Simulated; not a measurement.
# Optical response of CoAsS3 (model structure)

What colour and refractive index does CoAsS3 (model structure) have at this level of theory? The cell was made here by substitution or stacking, whether or not such a phase is known. It was built so: All Bi replaced by As and O replaced by S in the P4mm structure of CoBiO3.

Method: DFT, PBE+U, plane-wave PAW, default files, scalar-relativistic, independent-particle optical response without local fields.

### Step 1. The structure

The structure is tetragonal, space group P4mm (No. 99). Conventional cell: a = 4.349 Å, b = 4.349 Å, c = 4.696 Å, α = 90.00°, β = 90.00°, γ = 90.00°. Nearest to As lie 4 S at 2.74 Å. Nearest to Co lie 6 S at 2.16 to 2.53 Å. Nearest to S lie 2 Co at 2.20 Å. Nearest to S lie 2 Co at 2.16 to 2.53 Å. All Bi replaced by As and O replaced by S in the P4mm structure of CoBiO3. Farther neighbours and most contacts between anions are not listed.

Structure file:

```cif
data_structure
_symmetry_space_group_name_H-M 'P 1'
_symmetry_Int_Tables_number 1
_cell_length_a 4.3494
_cell_length_b 4.3494
_cell_length_c 4.6955
_cell_angle_alpha 90.000
_cell_angle_beta 90.000
_cell_angle_gamma 90.000
_cell_volume 88.83
loop_
_atom_site_label
_atom_site_type_symbol
_atom_site_fract_x
_atom_site_fract_y
_atom_site_fract_z
_atom_site_occupancy
As1 As 0.00000 0.00000 0.05096 1
Co2 Co 0.50000 0.50000 0.62281 1
S3 S 0.00000 0.50000 0.69608 1
S4 S 0.50000 0.50000 0.16257 1
S5 S 0.50000 0.00000 0.69608 1
```

### Step 2. Relaxation

The structure was built or cut out here, so it is relaxed before any spectrum is computed.

This step: DFT, PBE+U, plane-wave PAW, default files, scalar-relativistic, relaxation.

Input file input.yaml:

```yaml
crystal:
  lattice:
    - [4.34939303, 0.0, 0.0]
    - [0.0, 4.34939303, 0.0]
    - [0.0, 0.0, 4.69551429]
  atoms:
    - { symbol: As, position: [0.0, 0.0, 0.05095533] }
    - { symbol: Co, position: [0.5, 0.5, 0.62280656], spin: 2.0 }
    - { symbol: S, position: [0.0, 0.5, 0.69608487] }
    - { symbol: S, position: [0.5, 0.5, 0.16257231] }
    - { symbol: S, position: [0.5, 0.0, 0.69608487] }
magnetization:
  spin_polarized: true
kpoints:
  mp_grid: { grid: [5, 5, 5] }
scf:
  occupations: { method: fermi_dirac, width: 0.05 }
hamiltonian:
  xc: pbe
  pseudopotentials: { kind: paw }
  hubbard: [{ species: Co, l: d, u_eff: 3.3 }]
output:
  forces: true
  stress: true
relax:
  f_tol: 0.02
  max_steps: 50
  cell: {}
```

Run with:

```sh
$ dft run input.yaml --threads 2 --pin off --max-ram 5120MiB --backend cpu --events-out ev --progress --plain --runs-dir out
```

Numbers of over 12 decimals in the logs are rounded to 6 here.

Output:

```text
As: projections on atomic orbitals take those of the free atom [Ar] 3d10 4s2 4p3, of charge +0.00 (hamiltonian.pseudopotentials.projection_atoms); the dataset's partial waves leave at most 1.7e-6 of an orbital's norm unspanned inside its sphere
Co: projections on atomic orbitals take those of the free atom [Ne] 3s2 3p6 3d7 4s2, of charge +0.00 (hamiltonian.pseudopotentials.projection_atoms); the dataset's partial waves leave at most 1.4e-6 of an orbital's norm unspanned inside its sphere
S: projections on atomic orbitals take those of the free atom [Ne] 3s2 3p4, of charge +0.00 (hamiltonian.pseudopotentials.projection_atoms); the dataset's partial waves leave at most 1.6e-7 of an orbital's norm unspanned inside its sphere
Engine: dft, aarch64-unknown-linux-gnu
Pseudopotentials: kind: paw
Pseudopotential: As, paw, valence charge 15, recommended cutoff 420 eV (normal), As.paw
Pseudopotential: Co, paw, valence charge 17, recommended cutoff 420 eV (normal), Co.paw
Pseudopotential: S, paw, valence charge 6, recommended cutoff 420 eV (normal), S.paw
Functional definition: PBE
  parameter kappa = 0.804
  parameter beta = 0.066725
  exchange = pbe_x(kappa = kappa, mu = beta*pi^2/3)
  correlation = pbe_c(beta = beta)
Crystal: 5 atoms, lattice volume = 88.826 Å³
Basis set: ecut = 420 eV, 1727 PW (Γ), exchange–correlation on 60×60×64 points (8 copies of the dense FFT grid, shifted against one another)
Bands: 32, of which v1, the nominal top of the filled ones, is band 25 counted from 1 (24 counted from 0)
Symmetry: 8 space group operations
Space group: P4mm (ITA 99), of the structure as read, at distance tolerance 4.5e-5 Å
Magnetic group: BNS 99.163 (UNI 823), of the structure as read, at distance tolerance 4.5e-5 Å
k-points: 18 of 125 (time reversal used)
Non-local potential: As, projectors of the file, l = 0: 2, l = 1: 2, l = 2: 3, l = 3: 1
Non-local potential: Co, projectors of the file, l = 0: 3, l = 1: 2, l = 2: 3, l = 3: 1
Non-local potential: S, projectors of the file, l = 0: 2, l = 1: 2, l = 2: 2
PAW form: soft (Blöchl's): semilocal exchange-correlation on the pseudo side does not see the compensation charge
PAW one-centre angular grid: As, 590 points (default); XC on 64 Gauss nodes
PAW one-centre angular grid: Co, 590 points (default); XC on 64 Gauss nodes
PAW one-centre angular grid: S, 110 points (default); XC on 64 Gauss nodes
Initial density: superposition of atomic densities (chi_scale 0.1, normalization cell, long waves kept (reshape's long-wave potential 0.02 eV rms))
Starting moments: Σ|m| = 2 μB on 1 of 5 sites
Initial wavefunctions: pseudopotential atomic-orbital guess
Functional: x = pbe(κ = 0.804, μ = 0.219515), c = pbe(β = 0.066725)
SCF iter   1: F=—  HF=-12691.723299 eV  |F-HF|=—  |Δ(HF+E_count)|=         —  Δρ=2.00e-1 (↑5.14e-2 ↓2.00e-1)  dr2=6.15e1  dr2_m=4.81e0  M=0.185 μB ∫|m|=0.489 μB  β_m=0.30  ethr=3.10e-3  ⟨swp⟩=6.4  Hψ=4953  notcnv=0  defer=6
preconditioner: auto → Kerker (q_TF=auto, 2.479 Å⁻¹)  [metal: Δε(μ)=0.005 eV  Ē_g=9.566 eV  σ=0.050 eV  W_gap=0.02  n_scr=26 (ndim 8)  ℏωp=22.3 eV  f_vac=0.000  D(μ)=2.78/eV (n_scr^D=18)]
spin=Collinear: Kerker preconditioning applied to the charge; magnetization (m = ρ↑ − ρ↓) channel mixes plain (no charge-response kernel on spin).
SCF iter   2: F=—  HF=-12687.355365 eV  |F-HF|=—  |Δ(HF+E_count)|=    4.37e0  Δρ=9.12e-2 (↑7.51e-2 ↓9.12e-2)  dr2=1.45e1  dr2_m=1.01e-1  M=1.716 μB ∫|m|=1.923 μB  β_m=1.00  ethr=3.10e-3  ⟨swp⟩=3.2  Hψ=2952  notcnv=0  defer=44
SCF iter   3: F=—  HF=-12685.935904 eV  |F-HF|=—  |Δ(HF+E_count)|=    1.42e0  Δρ=6.18e-2 (↑2.32e-2 ↓6.18e-2)  dr2=7.63e0  dr2_m=1.07e0  M=0.855 μB ∫|m|=1.165 μB  β_m=0.30  ethr=3.10e-3  ⟨swp⟩=3.0  Hψ=2657  notcnv=0  defer=42
SCF iter   4: F=—  HF=-12686.141879 eV  |F-HF|=—  |Δ(HF+E_count)|=   2.06e-1  Δρ=1.08e-1 (↑6.93e-2 ↓1.08e-1)  dr2=2.50e1  dr2_m=3.09e-1  M=1.623 μB ∫|m|=2.221 μB  β_m=1.00  ethr=3.10e-3  ⟨swp⟩=3.1  Hψ=2273  notcnv=0  defer=50
SCF iter   5: F=—  HF=-12684.981333 eV  |F-HF|=—  |Δ(HF+E_count)|=    1.16e0  Δρ=5.37e-2 (↑1.88e-2 ↓5.37e-2)  dr2=1.83e0  dr2_m=1.04e0  M=0.965 μB ∫|m|=1.433 μB  β_m=0.30  ethr=3.10e-3  ⟨swp⟩=3.3  Hψ=2538  notcnv=0  defer=25
SCF iter   6: F=—  HF=-12685.018927 eV  |F-HF|=—  |Δ(HF+E_count)|=   3.76e-2  Δρ=2.78e-2 (↑2.78e-2 ↓5.68e-3)  dr2=7.89e-1  dr2_m=1.68e-1  M=1.132 μB ∫|m|=1.694 μB  β_m=1.00  ethr=3.10e-3  ⟨swp⟩=2.3  Hψ=1616  notcnv=0  defer=38
SCF iter   7: F=—  HF=-12685.117156 eV  |F-HF|=—  |Δ(HF+E_count)|=   9.82e-2  Δρ=1.69e-2 (↑1.69e-2 ↓1.28e-2)  dr2=1.00e0  dr2_m=4.43e-3  M=1.072 μB ∫|m|=1.654 μB  β_m=0.30  ethr=1.58e-3  ⟨swp⟩=1.9  Hψ=1247  notcnv=0  defer=38
SCF iter   8: F=—  HF=-12685.138084 eV  |F-HF|=—  |Δ(HF+E_count)|=   2.09e-2  Δρ=2.63e-2 (↑2.78e-3 ↓2.63e-2)  dr2=6.38e-1  dr2_m=1.39e-1  M=0.800 μB ∫|m|=1.367 μB  β_m=0.30  ethr=1.58e-3  ⟨swp⟩=2.5  Hψ=1555  notcnv=0  defer=38
Mixer restart at iter 8: flushing history
spin-set hold released at iteration 8 (site moments contracting): the magnetisation degrees of freedom join the quasi-Newton model from the next iteration; the mixer history was flushed
SCF iter   9: F=—  HF=-12685.168045 eV  |F-HF|=—  |Δ(HF+E_count)|=   3.00e-2  Δρ=1.52e-2 (↑1.52e-2 ↓5.06e-3)  dr2=1.13e-1  dr2_m=5.85e-2  M=0.819 μB ∫|m|=1.409 μB  β_m=0.32  ethr=1.28e-3  ⟨swp⟩=2.0  Hψ=1689  notcnv=0  defer=38
SCF iter  10: F=—  HF=-12685.192163 eV  |F-HF|=—  |Δ(HF+E_count)|=   2.41e-2  Δρ=1.58e-2 (↑2.54e-3 ↓1.58e-2)  dr2=1.85e-1  dr2_m=6.43e-2  M=0.734 μB ∫|m|=1.316 μB  β_m=0.12  ethr=2.26e-4  ⟨swp⟩=2.1  Hψ=1884  notcnv=0  defer=39
SCF iter  11: F=—  HF=-12685.206730 eV  |F-HF|=—  |Δ(HF+E_count)|=   1.46e-2  Δρ=7.36e-3 (↑7.36e-3 ↓6.17e-3)  dr2=1.05e-2  dr2_m=3.39e-2  M=0.707 μB ∫|m|=1.298 μB  β_m=0.27  ethr=2.26e-4  ⟨swp⟩=2.1  Hψ=1592  notcnv=0  defer=39
Mixer restart at iter 11: flushing history
SCF iter  12: F=—  HF=-12684.514160 eV  |F-HF|=—  |Δ(HF+E_count)|=         —  Δρ=2.39e-3 (↑2.39e-3 ↓1.46e-3)  dr2=3.79e-3  dr2_m=2.15e-3  M=0.606 μB ∫|m|=1.206 μB  β_m=1.00  ethr=2.09e-5  ⟨swp⟩=2.4  Hψ=1999  notcnv=0  defer=38
Mixer restart at iter 12: flushing history
SCF iter  13: F=—  HF=-12685.235251 eV  |F-HF|=—  |Δ(HF+E_count)|=         —  Δρ=1.53e-3 (↑1.53e-3 ↓1.45e-3)  dr2=7.51e-3  dr2_m=4.16e-4  M=0.570 μB ∫|m|=1.203 μB  β_m=0.48  ethr=1.00e-4  ⟨swp⟩=2.1  Hψ=1610  notcnv=0  defer=41
Mixer restart at iter 13: flushing history
[...]
Symmetry: 1 space group operations
k-points: 63 of 125 (time reversal used)
Starting moments: Σ|m| = 3 μB on 1 of 5 sites
SCF iter   1: F=—  HF=-12690.292943 eV  |F-HF|=—  |Δ(HF+E_count)|=         —  Δρ=2.26e-1 (↑2.31e-2 ↓2.26e-1)  dr2=5.68e1  dr2_m=1.03e1  M=0.562 μB ∫|m|=0.657 μB  β_m=0.30  ethr=3.10e-3  ⟨swp⟩=6.8  Hψ=17614  notcnv=0
preconditioner: auto → Kerker (q_TF=auto, 2.459 Å⁻¹)  [metal: Δε(μ)=0.038 eV  Ē_g=9.645 eV  σ=0.050 eV  W_gap=0.19  n_scr=26 (ndim 8)  ℏωp=21.7 eV  f_vac=0.009  D(μ)=4.46/eV (n_scr^D=32)]
spin=Collinear: Kerker preconditioning applied to the charge; magnetization (m = ρ↑ − ρ↓) channel mixes plain (no charge-response kernel on spin).
[...]
SCF iter   4: F=—  HF=-12685.904045 eV  |F-HF|=—  |Δ(HF+E_count)|=   2.82e-1  Δρ=2.32e-2 (↑2.32e-2 ↓1.12e-2)  dr2=6.55e-1  dr2_m=1.41e-1  M=1.520 μB ∫|m|=1.956 μB  β_m=0.45  ethr=3.10e-3  ⟨swp⟩=2.8  Hψ=6638  notcnv=0  defer=179
SCF iter   5: F=—  HF=-12685.956253 eV  |F-HF|=—  |Δ(HF+E_count)|=   5.22e-2  Δρ=1.74e-2 (↑1.74e-2 ↓1.28e-2)  dr2=6.73e-1  dr2_m=1.54e-2  M=1.296 μB ∫|m|=1.862 μB  β_m=0.73  ethr=1.31e-3  ⟨swp⟩=3.0  Hψ=6981  notcnv=0  defer=161
SCF iter   6: F=—  HF=-12685.982940 eV  |F-HF|=—  |Δ(HF+E_count)|=   2.67e-2  Δρ=1.02e-2 (↑4.70e-3 ↓1.02e-2)  dr2=9.88e-2  dr2_m=1.21e-2  M=0.918 μB ∫|m|=1.531 μB  β_m=0.72  ethr=1.31e-3  ⟨swp⟩=2.1  Hψ=5701  notcnv=0  defer=173
SCF iter   7: F=—  HF=-12685.985376 eV  |F-HF|=—  |Δ(HF+E_count)|=         —  Δρ=7.79e-3 (↑2.96e-3 ↓7.79e-3)  dr2=5.64e-2  dr2_m=9.01e-3  M=0.852 μB ∫|m|=1.498 μB  β_m=0.72  ethr=1.98e-4  ⟨swp⟩=2.0  Hψ=7664  notcnv=0  defer=193
Mixer restart at iter 7: flushing history
SCF iter   8: F=—  HF=-12685.225193 eV  |F-HF|=—  |Δ(HF+E_count)|=         —  Δρ=1.02e-2 (↑1.02e-2 ↓5.02e-3)  dr2=3.26e-2  dr2_m=3.85e-2  M=0.524 μB ∫|m|=1.444 μB  β_m=1.00  ethr=1.13e-4  ⟨swp⟩=2.6  Hψ=7893  notcnv=0  defer=193
Mixer restart at iter 8: flushing history
SCF iter   9: F=—  HF=-12686.043587 eV  |F-HF|=—  |Δ(HF+E_count)|=   8.18e-1  Δρ=1.23e-2 (↑1.23e-2 ↓1.18e-2)  dr2=3.34e-1  dr2_m=7.40e-4  M=0.503 μB ∫|m|=1.475 μB  β_m=0.72  ethr=1.00e-4  ⟨swp⟩=2.9  Hψ=8972  notcnv=0  defer=209
SCF iter  10: F=—  HF=-12686.336133 eV  |F-HF|=—  |Δ(HF+E_count)|=   2.93e-1  Δρ=3.95e-2 (↑3.95e-2 ↓3.94e-2)  dr2=4.44e0  dr2_m=6.34e-3  M=0.656 μB ∫|m|=1.416 μB  β_m=0.43  ethr=1.00e-4  ⟨swp⟩=3.6  Hψ=9878  notcnv=0  defer=207  recentre
SCF iter  11: F=—  HF=-12686.001614 eV  |F-HF|=—  |Δ(HF+E_count)|=   3.35e-1  Δρ=2.59e-3 (↑2.07e-3 ↓2.59e-3)  dr2=9.70e-3  dr2_m=3.30e-4  M=0.511 μB ∫|m|=1.466 μB  β_m=0.55  ethr=1.00e-4  ⟨swp⟩=3.1  Hψ=9255  notcnv=0  defer=207
SCF iter  12: F=—  HF=-12686.000192 eV  |F-HF|=—  |Δ(HF+E_count)|=   1.42e-3  Δρ=7.61e-4 (↑4.47e-4 ↓7.61e-4)  dr2=2.74e-4  dr2_m=2.12e-4  M=0.496 μB ∫|m|=1.478 μB  β_m=0.78  ethr=1.94e-5  ⟨swp⟩=2.0  Hψ=5654  notcnv=0  defer=207
SCF iter  13: F=—  HF=-12686.000769 eV  |F-HF|=—  |Δ(HF+E_count)|=   5.77e-4  Δρ=6.20e-4 (↑5.19e-4 ↓6.20e-4)  dr2=6.30e-4  dr2_m=1.13e-4  M=0.467 μB ∫|m|=1.503 μB  β_m=0.78  ethr=5.48e-7  ⟨swp⟩=2.0  Hψ=6993  notcnv=0  defer=207
SCF iter  14: F=—  HF=-12686.001083 eV  |F-HF|=—  |Δ(HF+E_count)|=   3.14e-4  Δρ=2.48e-4 (↑2.40e-4 ↓2.48e-4)  dr2=2.85e-5  dr2_m=4.81e-5  M=0.434 μB ∫|m|=1.530 μB  β_m=0.89  ethr=5.48e-7  ⟨swp⟩=2.0  Hψ=5690  notcnv=0  defer=207
SCF iter  15: F=—  HF=-12686.001316 eV  |F-HF|=—  |Δ(HF+E_count)|=   2.33e-4  Δρ=3.15e-4 (↑3.15e-4 ↓2.22e-4)  dr2=1.70e-4  dr2_m=7.10e-6  M=0.393 μB ∫|m|=1.564 μB  β_m=0.94  ethr=5.69e-8  ⟨swp⟩=3.0  Hψ=8238  notcnv=0  defer=207
SCF iter  16: F=—  HF=-12686.001335 eV  |F-HF|=—  |Δ(HF+E_count)|=   1.91e-5  Δρ=8.29e-5 (↑7.06e-5 ↓8.29e-5)  dr2=1.89e-5  dr2_m=7.12e-7  M=0.375 μB ∫|m|=1.579 μB  β_m=0.86  ethr=5.69e-8  ⟨swp⟩=2.0  Hψ=6755  notcnv=0  defer=207
SCF iter  17: F=—  HF=-12686.001335 eV  |F-HF|=—  |Δ(HF+E_count)|=   7.61e-8  Δρ=3.45e-5 (↑1.90e-5 ↓3.45e-5)  dr2=3.52e-6  dr2_m=2.79e-7  M=0.372 μB ∫|m|=1.581 μB  β_m=0.85  ethr=3.78e-8  ⟨swp⟩=2.2  Hψ=6669  notcnv=0  defer=207
SCF iter  18: F=—  HF=-12686.001336 eV  |F-HF|=—  |Δ(HF+E_count)|=   1.18e-6  Δρ=1.25e-5 (↑1.19e-5 ↓1.25e-5)  dr2=5.35e-7  dr2_m=8.69e-8  M=0.372 μB ∫|m|=1.580 μB  β_m=0.92  ethr=7.03e-9  ⟨swp⟩=2.0  Hψ=6375  notcnv=0  defer=207
iter 19 did not close the SCF: its close was put off for a magnetic moment that had not settled (scf_convergence_deferred on its scf_iter line)
SCF iter  19: F=-12686.001337 eV  HF=-12686.001337 eV  |F-HF|=2.68e-8  |Δ(HF+E_count)|=   4.97e-7  Δρ=6.38e-6 (↑6.38e-6 ↓5.64e-6)  dr2=8.43e-8  dr2_m=2.44e-8  M=0.370 μB ∫|m|=1.582 μB  β_m=0.96  ethr=2.00e-10  ⟨swp⟩=2.0  Hψ=10913  notcnv=0
SCF iter  20: F=-12686.001337 eV  HF=-12686.001337 eV  |F-HF|=3.53e-9  |Δ(HF+E_count)|=   7.57e-8  Δρ=1.75e-6 (↑1.75e-6 ↓1.17e-6)  dr2=4.77e-9  dr2_m=6.66e-10  M=0.370 μB ∫|m|=1.581 μB  ethr=1.69e-10  ⟨swp⟩=1.0  Hψ=10397  notcnv=0
SCF 2 converged in 20 iterations: F = -12686.001337 eV  dr2 = 4.77e-9
a single-point calculation of the run's input, under the relaxation's own `scf.mixing.negative_modes` where the relaxation goes by `scf.lower_state_search: light` itself or types `scf.max_iter`, was made at the relaxed geometry, from the atoms, with one SCF from other starting moments behind it, in 48 SCF iterations in all. It converged +0.0 meV from the relaxation's final energy, with moments (-0.01, 0.94, -0.09, -0 [...]
SCF converged after 5 iterations
Magnetization: 0.3707 μB (25.1853 up, 24.8147 down)
Absolute magnetization: 1.5793 μB (∫|ρ↑−ρ↓|, with the PAW one-centre terms)
Spin contamination: 0.4208 ħ² per cell (⟨S²⟩ above its minimum at these occupations)
Per-site moments (μB) at R_I (Å): [(-0.012043, 1.037008), (0.936894, 0.927681), (-0.089659, 0.933972), (-0.207218, 0.927681), (-0.089659, 0.933972)]
Free energy (F): -12686.001337 eV
Harris-Foulkes:  -12686.001337 eV  (|F-HF|=2.15e-10)
Internal energy: -12685.978097 eV  (E = F + TS)
E sigma→0 (E₀):  -12685.989717 eV
Entropy (-TS):   -0.023240 eV (-4.648 meV/atom)
Fermi energy:    7.992474 eV
--- Per-component energies (eV) ---
  E_band       = -658.621605
  E_kinetic    = 872.801102
  E_local      = -6755.211996  (includes V_loc(G=0)·N_el)
  E_nonlocal   = -124.039456
  E_hartree    = 3087.852851
  E_xc         = -526.925498
  E_vxc        = -543.297904  (∫ρ·V_xc dr)
  E_hubbard    = 1.709957  (on-site DFT+U / exact-exchange correction)
  E_vhub       = -9.477958  (the Hubbard potential's part of the band-sum identity)
  E_paw        = -5153.396359  (= ΣΔE_a)
  E_vpaw       = -275.100954  (= ΣTr[D̂ρ^β])
  E_aug_tail   = 0.000094  (compensation charges beyond the density's cutoff)
  E_ewald      = -4088.768791
  E_smearing   = -0.023240  (= −TS)
  E_closure    = -0.000000  (closes the sum)
  Σ components = -12686.001337   (vs F -12686.001337, Δ=0.00e0)
--- Forces (eV/Å), atoms counted from 1 ---
  atom   1  As    -0.00000000     0.00000000     0.00109110
  atom   2  Co    -0.00000000     0.00000000     0.00100900
  atom   3  S     -0.00000000    -0.00000000    -0.00007787
  atom   4  S      0.00000000     0.00000000    -0.00194734
  atom   5  S      0.00000000     0.00000000    -0.00007787
  max |Σ_I F_I| component: 2.99e-6 eV/Å
--- Stress (GPa, compression-positive) ---
       -0.004430      -0.000000       0.000000
       -0.000000      -0.004430      -0.000000
        0.000000      -0.000000       0.007022
  P = ⅓ Tr σ = -0.0006 GPa (-0.006 kbar)
--- Relaxed structure (8 steps of the walk, 8 accepted, 2 SCFs on fresh bases) ---
  F+E_penalty+E_count = -12686.00133677 eV   max|allowed force component| = 1.947e-3 eV/Å   (the final SCF, on the basis selected at the relaxed cell)
  cell:  # Å, volume = 93.3470 Å³
    - [4.424874, 0.0, 0]
    - [0.0, 4.424874, 0.0]
    - [0, 0.0, 4.767587]
  atoms:
    - { symbol: As, position: [0, 0.0, -0.019263] }
    - { symbol: Co, position: [0.5, 0.5, 0.629397] }
    - { symbol: S, position: [0, 0.5, 0.730342] }
    - { symbol: S, position: [0.5, 0.5, 0.157686] }
    - { symbol: S, position: [0.5, 0.0, 0.730342] }
```

Wall time 2.8 min (2 threads of Arm Neoverse V2, shared host); peak memory 0.84 GiB.

The steps of the relaxation:

| step | energy less that of the first step (eV) | largest force component (eV/Å) | pressure (GPa) | volume (Å³) |
| --- | --- | --- | --- | --- |
| 1 | 0.0000 | 2.2454 | 0.42 | 88.83 |
| 2 | -0.6187 | 1.1355 | 1.74 | 89.23 |
| 3 | -0.7188 | 0.8298 | 2.07 | 92.23 |
| 4 | -0.7632 | 0.0374 | -0.18 | 93.42 |
| 5 | -0.7635 | 0.0146 | -0.01 | 93.27 |
| 6 | -0.7635 | 0.0084 | 0.00 | 93.26 |
| 7* | -0.7646 | 0.0085 | 0.02 | 93.26 |
| 8 | -0.7646 | 0.0039 | 0.01 | 93.30 |
| 9 | -0.7646 | 0.0019 | 0.00 | 93.35 |
| 10* | -0.7646 | 0.0019 | 0.00 | 93.35 |
| 10* | -0.7646 | 0.0019 | 0.00 | 93.35 |

Relaxation steps marked * repeat the geometry before them on a plane-wave basis chosen anew for their cell, so energy and pressure can jump there.

| conventional cell, symmetrised | before | after | change |
| --- | --- | --- | --- |
| a (Å) | 4.349 | 4.425 | +1.7 % |
| b (Å) | 4.349 | 4.425 | +1.7 % |
| c (Å) | 4.696 | 4.768 | +1.5 % |
| volume (Å³/atom) | 17.77 | 18.67 | +5.1 % |

The atoms that moved most (Å, as changes of fractional coordinates times the final cell):

| atom | dx | dy | dz | length |
| --- | --- | --- | --- | --- |
| As1 | 0.000 | 0.000 | -0.335 | 0.335 |
| S3 | 0.000 | 0.000 | 0.163 | 0.163 |
| S5 | 0.000 | 0.000 | 0.163 | 0.163 |
| Co2 | 0.000 | 0.000 | 0.031 | 0.031 |
| S4 | 0.000 | 0.000 | -0.023 | 0.023 |

Final coordinates:

```xyz
5
Lattice="4.4249 0.0000 0.0000 0.0000 4.4249 0.0000 0.0000 0.0000 4.7676" Properties=species:S:1:pos:R:3 pbc="T T T"
As    0.0000    0.0000   -0.0918
Co    2.2124    2.2124    3.0007
S     0.0000    2.2124    3.4820
S     2.2124    2.2124    0.7518
S     2.2124    0.0000    3.4820
```

The relaxation ends with a largest force component of 0.0019 eV/Å and a pressure of 0.00 GPa.

(Part 1 of 3 ends here.)

[Logs are printed without paths, hosts, clocks, repeated set-up lines and the standing remarks that a program may print on its own settings, such as how far it seeks lower states.]

[Hosts, paths, dates, database ids (printed as entryN), source tags and the programs' standing remarks are cut or masked in the printed files.]
